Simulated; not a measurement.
**Convergence of a linear-scaling basis for random alloy of the diamond Si-C (dilute carbon) line, x = 0.0938 (64 atoms)**

Wanted: errors and times of a linear-scaling basis for random alloy of the diamond Si-C (dilute carbon) line, x = 0.0938 (64 atoms). A setting counts as converged where the r.m.s. difference of forces stays under 1 % of the r.m.s. force.

Program: an electronic-structure code. Level of theory: Kohn-Sham DFT, PBE, PAW (set soft_2), plane waves. Results are calculated unless marked as measured.

### Step 1. The starting structure

The cell holds 64 atoms: 58 Si and 6 C. Cell: a = 10.581 Å, b = 10.581 Å, c = 10.581 Å, α = 90.0°, β = 90.0°, γ = 90.0°. It derives from Si (diamond Si-C (dilute carbon)) and C, repeated 2×2×2. Diamond Si-C (dilute carbon): 64 atoms, 6 of 64 Si sites given to C at random, cell and internal coordinates interpolated linearly between the end members (Vegard's rule); not relaxed, displaced by a Gaussian of 0.02 Å. Lattice constants are starting values near those of PBE.

Limits known from the start: The host structure and its lattice constant were typed by rule, without a check against the phase diagram. Sampling is at Γ alone, for a cell whose shortest periodic width is 11 Å.

### Step 2. Plane-wave single point

The first run uses the default basis; a harder plane-wave run follows as the reference for the support functions.

Input file input.yaml:

```yaml
crystal:
  lattice:
    - [10.58099, 0.0, 0.0]
    - [0.0, 10.58099, 0.0]
    - [0.0, 0.0, 10.58099]
  atoms:
    - { symbol: Si, position: [0.00307, 0.99884, 0.999] }
    - { symbol: Si, position: [0.12297, 0.12664, 0.12065] }
    - { symbol: Si, position: [0.0033, 0.24856, 0.2506] }
    - { symbol: Si, position: [0.12453, 0.37776, 0.37111] }
    - { symbol: C, position: [0.24939, 0.99927, 0.25214] }
    - { symbol: Si, position: [0.37292, 0.12467, 0.37334] }
    - { symbol: Si, position: [0.25008, 0.2511, 0.99792] }
    - { symbol: Si, position: [0.37716, 0.3767, 0.12595] }
    - { symbol: Si, position: [0.0017, 0.99871, 0.49977] }
    - { symbol: C, position: [0.12323, 0.12449, 0.626] }
    - { symbol: Si, position: [0.99869, 0.24925, 0.7487] }
    - { symbol: Si, position: [0.1234, 0.37373, 0.87498] }
    - { symbol: C, position: [0.24789, 0.00044, 0.75314] }
    - { symbol: Si, position: [0.3764, 0.12464, 0.87332] }
    - { symbol: Si, position: [0.24859, 0.2532, 0.5001] }
    - { symbol: Si, position: [0.3738, 0.37536, 0.62897] }
    - { symbol: Si, position: [0.00023, 0.50117, 0.00057] }
    - { symbol: Si, position: [0.12433, 0.62284, 0.12434] }
    - { symbol: Si, position: [0.99961, 0.75111, 0.25159] }
    - { symbol: Si, position: [0.12676, 0.87554, 0.37667] }
    - { symbol: Si, position: [0.24857, 0.50237, 0.25097] }
    - { symbol: Si, position: [0.37444, 0.62592, 0.37486] }
    - { symbol: Si, position: [0.25214, 0.75287, 0.00413] }
    - { symbol: Si, position: [0.37236, 0.87227, 0.12405] }
    - { symbol: Si, position: [0.0003, 0.50166, 0.5006] }
    - { symbol: Si, position: [0.12118, 0.62442, 0.62657] }
    - { symbol: Si, position: [0.00043, 0.75144, 0.74958] }
    - { symbol: Si, position: [0.12462, 0.87535, 0.87578] }
    - { symbol: Si, position: [0.25037, 0.50022, 0.74873] }
    - { symbol: Si, position: [0.37571, 0.62523, 0.87713] }
    - { symbol: Si, position: [0.25227, 0.75035, 0.49929] }
    - { symbol: Si, position: [0.37379, 0.8758, 0.62515] }
    - { symbol: Si, position: [0.49935, 8.0e-05, 0.99883] }
    - { symbol: Si, position: [0.62632, 0.12415, 0.12731] }
    - { symbol: C, position: [0.50076, 0.25112, 0.24793] }
    - { symbol: Si, position: [0.62532, 0.3764, 0.3732] }
    - { symbol: Si, position: [0.7495, 6.0e-05, 0.2474] }
    - { symbol: Si, position: [0.8756, 0.1266, 0.37338] }
    - { symbol: Si, position: [0.75066, 0.24752, 0.99993] }
    - { symbol: Si, position: [0.87195, 0.37712, 0.12577] }
    - { symbol: Si, position: [0.49995, 0.99853, 0.50241] }
    - { symbol: Si, position: [0.62872, 0.12149, 0.62734] }
    - { symbol: Si, position: [0.50308, 0.25064, 0.74773] }
    - { symbol: Si, position: [0.62663, 0.37466, 0.87386] }
    - { symbol: Si, position: [0.74767, 0.00104, 0.7515] }
    - { symbol: Si, position: [0.87382, 0.12598, 0.87284] }
    - { symbol: Si, position: [0.75152, 0.25009, 0.49965] }
    - { symbol: Si, position: [0.87481, 0.37664, 0.62642] }
    - { symbol: Si, position: [0.501, 0.50026, 0.00015] }
    - { symbol: Si, position: [0.62617, 0.62544, 0.12629] }
    - { symbol: C, position: [0.49941, 0.7454, 0.25196] }
    - { symbol: Si, position: [0.62913, 0.87583, 0.37481] }
    - { symbol: Si, position: [0.74974, 0.49977, 0.25003] }
    - { symbol: Si, position: [0.87288, 0.62402, 0.37312] }
    - { symbol: Si, position: [0.75047, 0.74944, 0.00094] }
    - { symbol: Si, position: [0.87467, 0.87686, 0.1254] }
    - { symbol: C, position: [0.50414, 0.49642, 0.49878] }
    - { symbol: Si, position: [0.6267, 0.62978, 0.62453] }
    - { symbol: Si, position: [0.50008, 0.74957, 0.75252] }
    - { symbol: Si, position: [0.62446, 0.87629, 0.8744] }
    - { symbol: Si, position: [0.74759, 0.50059, 0.75095] }
    - { symbol: Si, position: [0.87744, 0.62479, 0.87383] }
    - { symbol: Si, position: [0.75106, 0.75046, 0.50053] }
    - { symbol: Si, position: [0.87486, 0.87719, 0.6257] }
kpoints:
  mp_grid: { grid: [1, 1, 1] }
hamiltonian:
  xc: pbe
scf:
  occupations: { method: fixed }
output:
  forces: true
  stress: true
  populations: true
  dos:
    method: { smearing: { sigma: 0.15 } }
    de: 0.1
    projected: { site_lists: { C: [C], Si: [Si] } }
  eigenvalues: true
  write_density: true
  write_potential: true
  volumetric_format: npy
  elf: true
```

The run is started by

```console
$ dft run input.yaml --threads 4 --pin off --max-ram 8192MiB --backend cpu --events-out ev --progress --plain --runs-dir out
```

Numbers of over 12 decimals in the logs are rounded to 6 here.

The log of the run:

```text
Engine: dft, x86_64-unknown-linux-gnu
Pseudopotentials: kind: paw
Pseudopotential: Si, paw, valence charge 4, recommended cutoff 420 eV (normal), Si.paw
Pseudopotential: C, paw, valence charge 4, recommended cutoff 420 eV (normal), C.paw
[... 5 lines on functional and potentials left out ...]
Crystal: 64 atoms, lattice volume = 1184.620 Å³
Basis set: ecut = 420 eV, 23031 PW (Γ), exchange–correlation on 144×144×144 points (8 copies of the dense FFT grid, shifted against one another)
Bands: 192, of which v1, the nominal top of the filled ones, is band 128 counted from 1 (127 counted from 0)
Symmetry: 1 space group operations
Space group: P1 (ITA 1), of the structure as read, at distance tolerance 1.1e-4 Å
k-points: 1
[... 5 lines on functional and potentials left out ...]
Initial density: superposition of atomic densities (neutral atoms: chi_scale 0, normalization atom), corrected by the library's trained network
Initial wavefunctions: pseudopotential atomic-orbital guess
Functional: x = pbe(κ = 0.804, μ = 0.219515), c = pbe(β = 0.066725)
SCF iter   1: F=—  HF=-38354.940113 eV  |F-HF|=—  |Δ(HF+E_count)|=         —  Δρ=3.53e-3  dr2=2.52e-1  ethr=1.77e-3  ⟨swp⟩=5.0  Hψ=714  notcnv=0  defer=60
preconditioner: auto → Resta (q_TF=auto, 2.113 Å⁻¹)  ε∞=5.5  [insulator: Δε(μ)=0.387 eV  Ē_g=8.131 eV  n_scr=178 (ndim 8)  ℏωp=17.3 eV  f_vac=0.000  ε∞_Penn≈5.5]
SCF iter   2: F=—  HF=-38354.896250 eV  |F-HF|=—  |Δ(HF+E_count)|=   4.39e-2  Δρ=2.03e-3  dr2=7.76e-2  ethr=9.82e-5  ⟨swp⟩=1.0  Hψ=221  notcnv=0  defer=60
SCF iter   3: F=—  HF=-38354.884790 eV  |F-HF|=—  |Δ(HF+E_count)|=   1.15e-2  Δρ=1.13e-3  dr2=2.99e-2  ethr=3.03e-5  ⟨swp⟩=2.0  Hψ=244  notcnv=0  defer=62
SCF iter   4: F=—  HF=-38354.880994 eV  |F-HF|=—  |Δ(HF+E_count)|=   3.80e-3  Δρ=2.65e-4  dr2=1.08e-3  ethr=1.17e-5  ⟨swp⟩=2.0  Hψ=258  notcnv=0  defer=62
SCF iter   5: F=—  HF=-38354.881655 eV  |F-HF|=—  |Δ(HF+E_count)|=   6.62e-4  Δρ=9.57e-5  dr2=1.28e-4  ethr=4.22e-7  ⟨swp⟩=2.0  Hψ=260  notcnv=0  defer=56
SCF iter   6: F=—  HF=-38354.881867 eV  |F-HF|=—  |Δ(HF+E_count)|=   2.11e-4  Δρ=7.21e-5  dr2=1.11e-4  ethr=5.01e-8  ⟨swp⟩=2.0  Hψ=265  notcnv=0  defer=55
SCF iter   7: F=—  HF=-38354.881908 eV  |F-HF|=—  |Δ(HF+E_count)|=   4.13e-5  Δρ=1.36e-5  dr2=2.68e-6  ethr=4.34e-8  ⟨swp⟩=2.0  Hψ=241  notcnv=0  defer=55
SCF iter   8: F=—  HF=-38354.883402 eV  |F-HF|=—  |Δ(HF+E_count)|=   1.49e-3  Δρ=7.79e-6  dr2=1.12e-6  ethr=1.05e-9  ⟨swp⟩=2.0  Hψ=320  notcnv=0  defer=55
SCF iter   9: F=-38354.883402 eV  HF=-38354.883402 eV  |F-HF|=6.60e-8  |Δ(HF+E_count)|=   2.17e-7  Δρ=2.13e-6  dr2=4.88e-8  ethr=3.91e-11  ⟨swp⟩=24.0  Hψ=2050  notcnv=0
SCF 1 converged in 9 iterations: F = -38354.883402 eV  dr2 = 4.88e-8
  greatest PAW one-centre occupation: 0.642 electrons in one spin orbital (limit 2), on the C atom at site 12 (counted from 0), in its partial waves of l = 0
SCF converged after 9 iterations
Free energy (F): -38354.883402 eV
Harris-Foulkes:  -38354.883402 eV  (|F-HF|=6.60e-8)
Internal energy: -38354.883402 eV  (E = F + TS)
E sigma→0 (E₀):  -38354.883402 eV
Fermi energy:    6.537247 eV
--- Per-component energies (eV) ---
  E_band       = 336.603391
  E_kinetic    = 2869.895174
  E_local      = -2180.706011  (includes V_loc(G=0)·N_el)
  E_nonlocal   = 1678.349216
  E_hartree    = 608.959979
  E_xc         = -3488.315275
  E_vxc        = -3067.049799  (∫ρ·V_xc dr)
  E_paw        = -30338.045069  (= ΣΔE_a)
  E_vpaw       = -181.804434  (= ΣTr[D̂ρ^β])
  E_aug_tail   = 0.000363  (compensation charges beyond the density's cutoff)
  E_ewald      = -7505.021779
  E_smearing   = -0.000000  (= −TS)
  E_closure    = 0.000000  (closes the sum)
  Σ components = -38354.883402   (vs F -38354.883402, Δ=0.00e0)
--- Forces (eV/Å), atoms counted from 1 ---
  atom   1  Si    -0.74373114     0.23432324    -0.11716047
  atom   2  Si     2.05076417    -1.61664919     1.87245852
  atom   3  Si    -0.55278651     0.37036256    -0.43103071
  atom   4  Si    -0.12853062    -0.23420770     0.85088123
  atom   5  C      0.19617556    -0.05087978    -0.06697940
  atom   6  Si     0.07844326    -0.13274546    -2.97523958
  atom   7  Si     0.51633971    -0.14794521     0.25845818
  atom   8  Si     1.37720356    -1.93766476     1.62562998
  atom   9  Si     1.47237845     2.03890316     1.70417446
  atom  10  C     -0.10083335     0.11663294    -0.08306443
  atom  11  Si     1.91616947    -1.68277092    -1.60657891
  atom  12  Si     0.08290340     0.16414725    -0.25627964
  atom  13  C      0.21154464    -0.09926272    -0.11696963
  atom  14  Si    -2.01413634    -1.28854487    -1.70407975
[...]
atom  63  Si     0.19413801     0.08600935    -0.38358366
  atom  64  Si     0.02714728     0.00154874     0.10274382
  max |Σ_I F_I| component: 5.48e-5 eV/Å
--- Stress (GPa, compression-positive) ---
        3.632263      -0.108977       0.321896
       -0.108977       3.787370      -0.178248
        0.321896      -0.178248       3.698786
  P = ⅓ Tr σ = 3.7061 GPa (37.061 kbar)
--- Band table (eV) ---
  k-point 0: bands = ["-5.8985", "-4.8620", "-4.7913", "-4.7644", [... 176 levels ...], "10.7512", "10.8236", "10.8481", "10.9056", "10.9823", "10.9839", "11.0471", "11.0684", "11.0807", "11.1254", "11.1549", "11.2176"]
--- Löwdin populations: 64 sites ---
  site symbol       q [e]
     0     Si      3.9720
     1     Si      3.7898
     2     Si      3.9662
[...]
63     Si      3.9674
  spilling = 0.009645 (of n_electrons = 256.000000)
```

Elapsed: 4.3 s, on 4 threads of Intel Xeon Platinum 8559C (Emerald Rapids), shared host; peak memory 1.1 GiB.

Reading the cycles: dr2 is the Hartree energy of the density residual (eV), the measure of convergence; HF is the Harris–Foulkes estimate of the energy, which meets the free energy F at convergence.

The run gave:

* free energy: -38354.8834 eV
* free energy per atom: -599.2951 eV/atom
* SCF cycles: 9
* pressure: 3.706 GPa
* r.m.s. force component: 1.033 eV/Å
* longest force: 4.311 eV/Å
* Fermi energy: 6.537 eV
* gap (highest filled to lowest empty level): 0.3569 eV
* spilling of the projection: 0.009645

The r.m.s. force component of 1.0 eV/Å sets the scale for the differences below.

### Step 3. Plane waves at 750 eV (750 eV)

A harder cutoff gives the support functions a reference with less basis error.

input.yaml, the sections that differ from step 2:

```yaml
output:
  forces: true
  eigenvalues: true
basis:
  ecutwfc: "750 eV"
# crystal, kpoints, hamiltonian, scf: as in step 2
```

The log of the run:

```text
[...]
Crystal: 64 atoms, lattice volume = 1184.620 Å³
Basis set: ecut = 750 eV, 55467 PW (Γ), exchange–correlation on 192×192×192 points (8 copies of the dense FFT grid, shifted against one another)
Bands: 192, of which v1, the nominal top of the filled ones, is band 128 counted from 1 (127 counted from 0)
Symmetry: 1 space group operations
[...]
k-points: 1
[...]
SCF iter   1: F=—  HF=-38354.976156 eV  |F-HF|=—  |Δ(HF+E_count)|=         —  Δρ=3.55e-3  dr2=2.52e-1  ethr=1.77e-3  ⟨swp⟩=5.0  Hψ=714  notcnv=0  defer=60
[...]
SCF iter   3: F=—  HF=-38354.920326 eV  |F-HF|=—  |Δ(HF+E_count)|=   1.14e-2  Δρ=1.15e-3  dr2=3.07e-2  ethr=3.04e-5  ⟨swp⟩=3.0  Hψ=246  notcnv=0  defer=18
automatic band count: iteration 3 solves 148 bands in place of 192: the levels show a gap, and the empty bands left out lie too high to hold charge; the band table lists the bands solved (type scf.n_extra_bands for more)
SCF iter   4: F=—  HF=-38354.916298 eV  |F-HF|=—  |Δ(HF+E_count)|=   4.03e-3  Δρ=2.59e-4  dr2=9.91e-4  ethr=1.20e-5  ⟨swp⟩=2.0  Hψ=258  notcnv=0  defer=18
[...]
SCF iter   9: F=-38354.917944 eV  HF=-38354.917944 eV  |F-HF|=5.66e-8  |Δ(HF+E_count)|=   1.22e-7  Δρ=1.81e-6  dr2=4.32e-8  ethr=3.91e-11  ⟨swp⟩=13.0  Hψ=848  notcnv=0
SCF 1 converged in 9 iterations: F = -38354.917944 eV  dr2 = 4.32e-8
[...]
SCF converged after 9 iterations
Free energy (F): -38354.917944 eV
[...]
Internal energy: -38354.917944 eV  (E = F + TS)
E sigma→0 (E₀):  -38354.917944 eV
Fermi energy:    6.537086 eV
[...]
Σ components = -38354.917944   (vs F -38354.917944, Δ=0.00e0)
--- Forces (eV/Å), atoms counted from 1 ---
  atom   1  Si    -0.74364768     0.23431641    -0.11716063
  atom   2  Si     2.05060505    -1.61649273     1.87233256
  atom   3  Si    -0.55274348     0.37030147    -0.43100369
  atom   4  Si    -0.12850995    -0.23417656     0.85086607
[...]
atom  64  Si     0.02717741     0.00154232     0.10270831
  max |Σ_I F_I| component: 3.26e-5 eV/Å
--- Band table (eV) ---
[...]
```

Run time: 6.3 s. Hardware: 4 threads; peak memory 2.1 GiB.

Forces differ from the reference by 0.16 meV/Å r.m.s., 0.015 % of their size, well within a tolerance of 1 %; the energy by -0.54 meV/atom. It took 6.3 s and 9 cycles; the reference's time can't be set against it, since the two runs asked for unlike analyses.

### Step 4. Support functions medium

With localised support functions most steps grow linearly with size, though the diagonalisation grows faster unless the density matrix is cut; this run measures error and cost at this size. Besides, the program derives a nominal cutoff of 420 eV for this run, against the reference's 750.

This step: Kohn-Sham DFT, PBE, PAW (set soft_2), localised support functions (medium).

input.yaml, the sections that differ from step 3:

```yaml
scf:
  occupations: { method: fixed }
  eigensolver: { kind: { support_functions: { accuracy: medium } } }
  max_iter: 150
# crystal, kpoints, hamiltonian, output: as in step 3
# basis: removed
```

The log of the run:

```text
Warning: scf.eigensolver.kind.support_functions: disabling space-group detection — the functions' gradient is summed over unrotated k-points, so no spatial operation reduces the k-mesh or symmetrises the density; time reversal is kept, so that k and −k are solved as one point where they differ and the mesh holds both, and exact exchange and, on two spinor components, a DFT+U term hold to it where the run has them: [...]
settings of this run that can trade accuracy for cost: scf.eigensolver.kind.support_functions [...]
[...]
Crystal: 64 atoms, lattice volume = 1184.620 Å³
Basis set: ecut = 420 eV, 23031 PW (Γ), exchange–correlation on 144×144×144 points (8 copies of the dense FFT grid, shifted against one another)
Bands: 154, of which v1, the nominal top of the filled ones, is band 128 counted from 1 (127 counted from 0)
Symmetry: 1 space group operations
k-points: 1
[...]
SCF iter   1: F=—  HF=-38348.213889 eV  |F-HF|=—  |Δ(HF+E_count)|=         —  Δρ=4.49e-2  dr2=3.21e1  ethr=1.00e-1
[...]
SCF iter  11: F=—  HF=-38354.916605 eV  |F-HF|=—  |Δ(HF+E_count)|=   3.61e-4  Δρ=8.77e-6  dr2=1.66e-6  ethr=1.47e-9  κ⁻¹=1.3e-6(r=7)
SCF iter  12: F=-38354.916605 eV  HF=-38354.916605 eV  |F-HF|=2.99e-8  |Δ(HF+E_count)|=   2.49e-8  Δρ=2.11e-6  dr2=6.47e-8  ethr=6.50e-10
SCF 1 converged in 12 iterations: F = -38354.919910 eV  dr2 = 6.47e-8
[...]
SCF converged after 12 iterations
Stability not checked: this state was not tested for a lower state beside it, because the mixer in use, unlike msr1, does not test its closes by its own steps (another_mixer; see scf.mixing.algorithm and scf.lower_state_search)
Free energy (F): -38354.919910 eV
[...]
Internal energy: -38354.919910 eV  (E = F + TS)
E sigma→0 (E₀):  -38354.919910 eV
Fermi energy:    6.537095 eV
[...]
Σ components = -38354.919910   (vs F -38354.919910, Δ=0.00e0)
--- Forces (eV/Å), atoms counted from 1 ---
  atom   1  Si    -0.74376077     0.23431395    -0.11715296
  atom   2  Si     2.05051259    -1.61642768     1.87225620
  atom   3  Si    -0.55280057     0.37031289    -0.43104806
  atom   4  Si    -0.12855000    -0.23423758     0.85087938
[...]
atom  64  Si     0.02706770     0.00146106     0.10281277
  max |Σ_I F_I| component: 5.38e-4 eV/Å
--- Band table (eV) ---
[...]
```

Elapsed: 30 s, on 4 threads; peak memory 2.2 GiB; 1.9 min of CPU time.

The program notes that the band table was not solved further than the SCF left it and it switched symmetry off.

Keys that differ from the reference: basis.ecutwfc removed, support_functions.accuracy = "medium" and scf.max_iter = 150.

Forces differ from the reference by 0.075 meV/Å r.m.s., 0.0073 % of their size, well within a tolerance of 1 %. It took 4.8 times the reference's time (shared host, so rough). The two runs also began from different starting densities, which bears on cycles and time.

### Step 5. Support functions low

With localised support functions most steps grow linearly with size, though the diagonalisation grows faster unless the density matrix is cut; this run measures error and cost at this size. Besides, the program derives a nominal cutoff of 420 eV for this run, against the reference's 750.

This step: Kohn-Sham DFT, PBE, PAW (set soft_2), localised support functions (low).

input.yaml, the sections that differ from step 4:

```yaml
scf:
  occupations: { method: fixed }
  eigensolver: { kind: { support_functions: { accuracy: low } } }
  max_iter: 150
# crystal, kpoints, hamiltonian, output: as in step 4
```

The log of the run:

```text
[...]
Crystal: 64 atoms, lattice volume = 1184.620 Å³
Basis set: ecut = 420 eV, 23031 PW (Γ), exchange–correlation on 144×144×144 points (8 copies of the dense FFT grid, shifted against one another)
Bands: 154, of which v1, the nominal top of the filled ones, is band 128 counted from 1 (127 counted from 0)
Symmetry: 1 space group operations
k-points: 1
[...]
SCF iter   1: F=—  HF=-38348.213889 eV  |F-HF|=—  |Δ(HF+E_count)|=         —  Δρ=4.49e-2  dr2=3.21e1  ethr=1.00e-1
[...]
SCF iter   9: F=—  HF=-38354.915846 eV  |F-HF|=—  |Δ(HF+E_count)|=   7.13e-4  Δρ=1.22e-4  dr2=3.12e-4  ethr=1.17e-7  κ⁻¹=3.2e-6(r=7)
SCF iter  10: F=-38354.916245 eV  HF=-38354.916244 eV  |F-HF|=8.24e-7  |Δ(HF+E_count)|=   3.98e-4  Δρ=1.63e-5  dr2=3.77e-6  ethr=1.17e-7
SCF 1 converged in 10 iterations: F = -38354.919908 eV  dr2 = 3.77e-6
[...]
SCF converged after 10 iterations
[...]
Free energy (F): -38354.919908 eV
[...]
Internal energy: -38354.919908 eV  (E = F + TS)
E sigma→0 (E₀):  -38354.919908 eV
Fermi energy:    6.537036 eV
[...]
Σ components = -38354.919908   (vs F -38354.919908, Δ=0.00e0)
--- Forces (eV/Å), atoms counted from 1 ---
  atom   1  Si    -0.74382550     0.23427501    -0.11715371
  atom   2  Si     2.05039315    -1.61635111     1.87220092
  atom   3  Si    -0.55284951     0.37034686    -0.43109405
  atom   4  Si    -0.12856947    -0.23420460     0.85088188
[...]
atom  64  Si     0.02700252     0.00147701     0.10290967
  max |Σ_I F_I| component: 7.97e-4 eV/Å
--- Band table (eV) ---
[...]
```

Run time: 27 s. Hardware: 4 threads; peak memory 2.2 GiB; 1.7 min of CPU time.

Keys that differ from the reference: basis.ecutwfc removed, support_functions.accuracy = "low" and scf.max_iter = 150.

Forces differ from the reference by 0.14 meV/Å r.m.s., 0.014 % of their size, well within a tolerance of 1 %. It took 4.3 times the reference's time (shared host, so rough). The two runs also began from different starting densities, which bears on cycles and time.

[end of part 1 of 3]

[Logs are printed without paths, hosts, clocks, repeated set-up lines and the standing remarks that a program may print on its own settings, such as how far it seeks lower states.]

[Hosts, paths, dates, database ids (printed as entryN), source tags and the programs' standing remarks are cut or masked in the printed files.]
